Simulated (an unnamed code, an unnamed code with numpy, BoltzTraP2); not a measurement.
# Strain and the band edges of CsLiBr2 (invented, alpha-NaFeO2 type), part 2 of 2

Wanted: volume and shear deformation potentials of CsLiBr2 (invented, alpha-NaFeO2 type), with elastic constants from the same runs. The cell was relaxed beforehand at this level; its volume lies 3.3 % under that of the starting entry.

unnamed code; DFT PBEsol, scalar-relativistic, plane waves, PAW.

So far. Step 5 (Strained cell: uniform, -0.5 %): The pressure is 0.29 GPa.

### Step 9. Strained cell: along z, -0.5 %

The same strain reversed: the difference of the two runs gives the linear term.

The cell differs from the one that the last finished run ended in (a 8.143 → 8.069 Å, b 8.143 → 8.069 Å, c 8.143 → 8.069 Å, α 30.7 → 30.9°, β 30.7 → 30.9°, γ 30.7 → 30.9°).

Input file input.yaml:

```yaml
crystal:
  lattice:
    - [2.1523379732, 1.2426527327, 7.6771928448]
    - [-2.1523379732, 1.2426527327, 7.6771928448]
    - [0.0, -2.4853059919, 7.6771927605]
  atoms:
    - { symbol: Li, position: [1.0, 0.0, 0.0] }
    - { symbol: Cs, position: [0.5, 0.5, 0.5] }
    - { symbol: Br, position: [0.2718455737, 0.2718455737, 0.2718455737] }
    - { symbol: Br, position: [0.7281544263, 0.7281544263, 0.7281544263] }
kpoints:
  mp_grid: { grid: [6, 6, 6] }
hamiltonian:
  xc: pbesol
scf:
  occupations: { method: gaussian, width: 0.01 }
  n_extra_bands: 7
output:
  forces: true
  stress: true
  eigenvalues: true
  eigenstates:
    kpoints:
      - [0.0, 0.0, 0.0]
      - [0.0, 0.5, 0.5]
      - [0.5, 0.0, 0.5]
      - [0.5, 0.5, 0.0]
      - [0.0, 0.0, 0.0]
  write_potential: true
  volumetric_format: npy
relax:
  adjacent_minimum: "off"
  f_tol: 0.002
  max_steps: 30
```

On the command line:

```sh
$ dft run input.yaml --threads 2 --pin off --max-ram 5120MiB --backend cpu --events-out ev --progress --plain --runs-dir out
```

Numbers of over 12 decimals in the logs are rounded to 6 here.

What it wrote:

```text
[...]
Crystal: 4 atoms, lattice volume = 123.201 Å³
Basis set: ecut = 420 eV, 2407 PW (Γ), FFT grids on a1−a2, a2, −a2+a3, exchange–correlation on 60×108×60 points (8 copies of the dense FFT grid, shifted against one another)
Bands: 20, of which v1, the nominal top of the filled ones, is band 13 counted from 1 (12 counted from 0)
Symmetry: 12 space group operations
[...]
--- Relaxed structure (3 steps of the walk, 3 accepted, 0 SCFs on fresh bases) ---
  F+E_penalty+E_count = -11268.04809763 eV   max|allowed force component| = 1.463e-5 eV/Å
  atoms:
    - { symbol: Li, position: [1.0, 1.1102230246251565e-16, 5.551115123125783e-17] }
    - { symbol: Cs, position: [0.5, 0.5, 0.5] }
    - { symbol: Br, position: [0.271956, 0.271956, 0.271956] }
    - { symbol: Br, position: [0.728044, 0.728044, 0.728044] }
[key lines of the parts left out:]
SCF converged after 4 iterations
Free energy (F): -11268.048098 eV
Fermi energy:    4.555555 eV
P = ⅓ Tr σ = 0.1246 GPa (1.246 kbar)
```

Run time: 7.2 s. Hardware: 2 threads of Arm Neoverse V2, shared host; peak memory 0.41 GiB.

From the run's Fermi level; bands 1 to 13 are filled. Levels at the listed points:

| k1 | k2 | k3 | band 11 (eV) | band 12 (eV) | band 13 (eV) | band 14 (eV) | band 15 (eV) | band 16 (eV) |
| --- | --- | --- | --- | --- | --- | --- | --- | --- |
| 0 | 0 | 0 | -2.156 | -2.156 | -1.943 | 1.943 | 3.45 | 3.75 |
| 0 | 0.5 | 0.5 | -2.671 | -2.456 | -2.398 | 2.375 | 4.434 | 4.505 |
| 0.5 | 0 | 0.5 | -2.671 | -2.456 | -2.398 | 2.375 | 4.434 | 4.505 |
| 0.5 | 0.5 | 0 | -2.671 | -2.456 | -2.398 | 2.375 | 4.434 | 4.505 |
| 0 | 0 | 0 | -2.156 | -2.156 | -1.943 | 1.943 | 3.45 | 3.75 |

### Step 10. Deformation potentials

Levels of different cells share no zero. Differences between bands need none; single edges are taken against a deep semicore band.

This step: DFT PBEsol, scalar-relativistic, plane waves, PAW (unnamed code with numpy post-processing).

Numbers from this step:

- modulus for uniform scaling (Voigt): 18.7 GPa
- conduction volume potential: 0.946 eV, from the deepest semicore band
- valence volume potential: 2.018 eV, from the deepest semicore band
- longitudinal constants: 18.6, 18.6, 42.7 GPa, along x, y and z of the run's Cartesian frame, ions relaxed
- effective acoustic potentials: 2.8, 2.36 eV, electrons and holes, as the scattering model takes them: the volume part, with a shear part where a uniaxial potential or b and d were obtained; below cubic symmetry the r.m.s. over the strain directions that were run, each counted once
- bulk modulus: 16.8 GPa
- volume deformation potential of the gap: -1.071 eV, dE_gap/dlnV
- pressure coefficient of the gap: 37.6 meV/GPa

Central differences at +-0.005; hydro per unit volume strain; mean over a degenerate set; potential at the nuclei: smooth potential under a Gaussian of 0.2 Å, mean over atoms; neither reference gives absolute potentials. Deformation, by row:

```csv
strain,band,point,kx (Å⁻¹),ky (Å⁻¹),kz (Å⁻¹),"dE/d(strain), from the electrostatic potential at the nuclei (eV)",the same from the deepest semicore band (eV),lowest branch less the mean (eV),highest branch less the mean (eV)
hydro,conduction,Γ,0,0,0,-,0.946,-,-
hydro,conduction,F,0.73,0.421,-0.271,-,4.603,-,-
hydro,valence,Γ,0,0,0,-,2.018,-,-
xx,conduction,Γ,0,0,0,-,2.738,-,-
xx,conduction,F,0.73,0.421,-0.271,-,6.784,-,-
xx,conduction,F,0,-0.843,-0.271,-,6.35,-,-
xx,valence,Γ,0,0,0,-,3.282,-,-
zz,conduction,Γ,0,0,0,-,-2.863,-,-
zz,conduction,F,0.73,0.421,-0.271,-,0.317,-,-
zz,valence,Γ,0,0,0,-,-0.588,-,-
```

One per cent more volume, by uniform scaling, moves the gap of 3.88 eV by -11 meV.

### Step 11. Outcome

```
modulus for uniform scaling (Voigt)     : 18.7 GPa
conduction volume potential             : 0.946 eV, from the deepest semicore band
valence volume potential                : 2.018 eV, from the deepest semicore band
longitudinal constants                  : 18.6, 18.6, 42.7 GPa, along x, y and z of the run's Cartesian frame, ions relaxed
effective acoustic potentials           : 2.8, 2.36 eV, electrons and holes, as the scattering model takes them: the volume part, with a shear part where a uniaxial potential or b and d were obtained; below cubic symmetry the r.m.s. over the strain directions that were run, each counted once
bulk modulus                            : 16.8 GPa
volume deformation potential of the gap : -1.071 eV, dE_gap/dlnV
pressure coefficient of the gap         : 37.6 meV/GPa
```

In words: The gap changes by -1.07 eV per unit of uniform volume strain, and by 38 meV per GPa of hydrostatic pressure. Uniform shrinking of the cell opens the gap. Pressure strains the axes unevenly, so the pressure coefficient follows from the strain along each axis and is not the volume potential over the bulk modulus. Differences between bands need no reference. Shifts of a single edge depend on the reference, and the one used here is not absolute. Spin–orbit coupling is left out, which can shift and split bands of the heavier elements. The structure was built on a prototype and is not known to exist; its stability against other structures was not tested. Below cubic symmetry pressure strains the axes unequally, so the pressure coefficient is built from the potentials along the axes and differs from −a/B.

[Launcher and loader lines and one remark on files are left out of these logs.]

[Logs are printed without paths, hosts, clocks, repeated set-up lines and the standing remarks that a program may print on its own settings, such as how far it seeks lower states.]

[Hosts, paths, dates, database ids (printed as entryN), source tags and the programs' standing remarks are cut or masked in the printed files.]
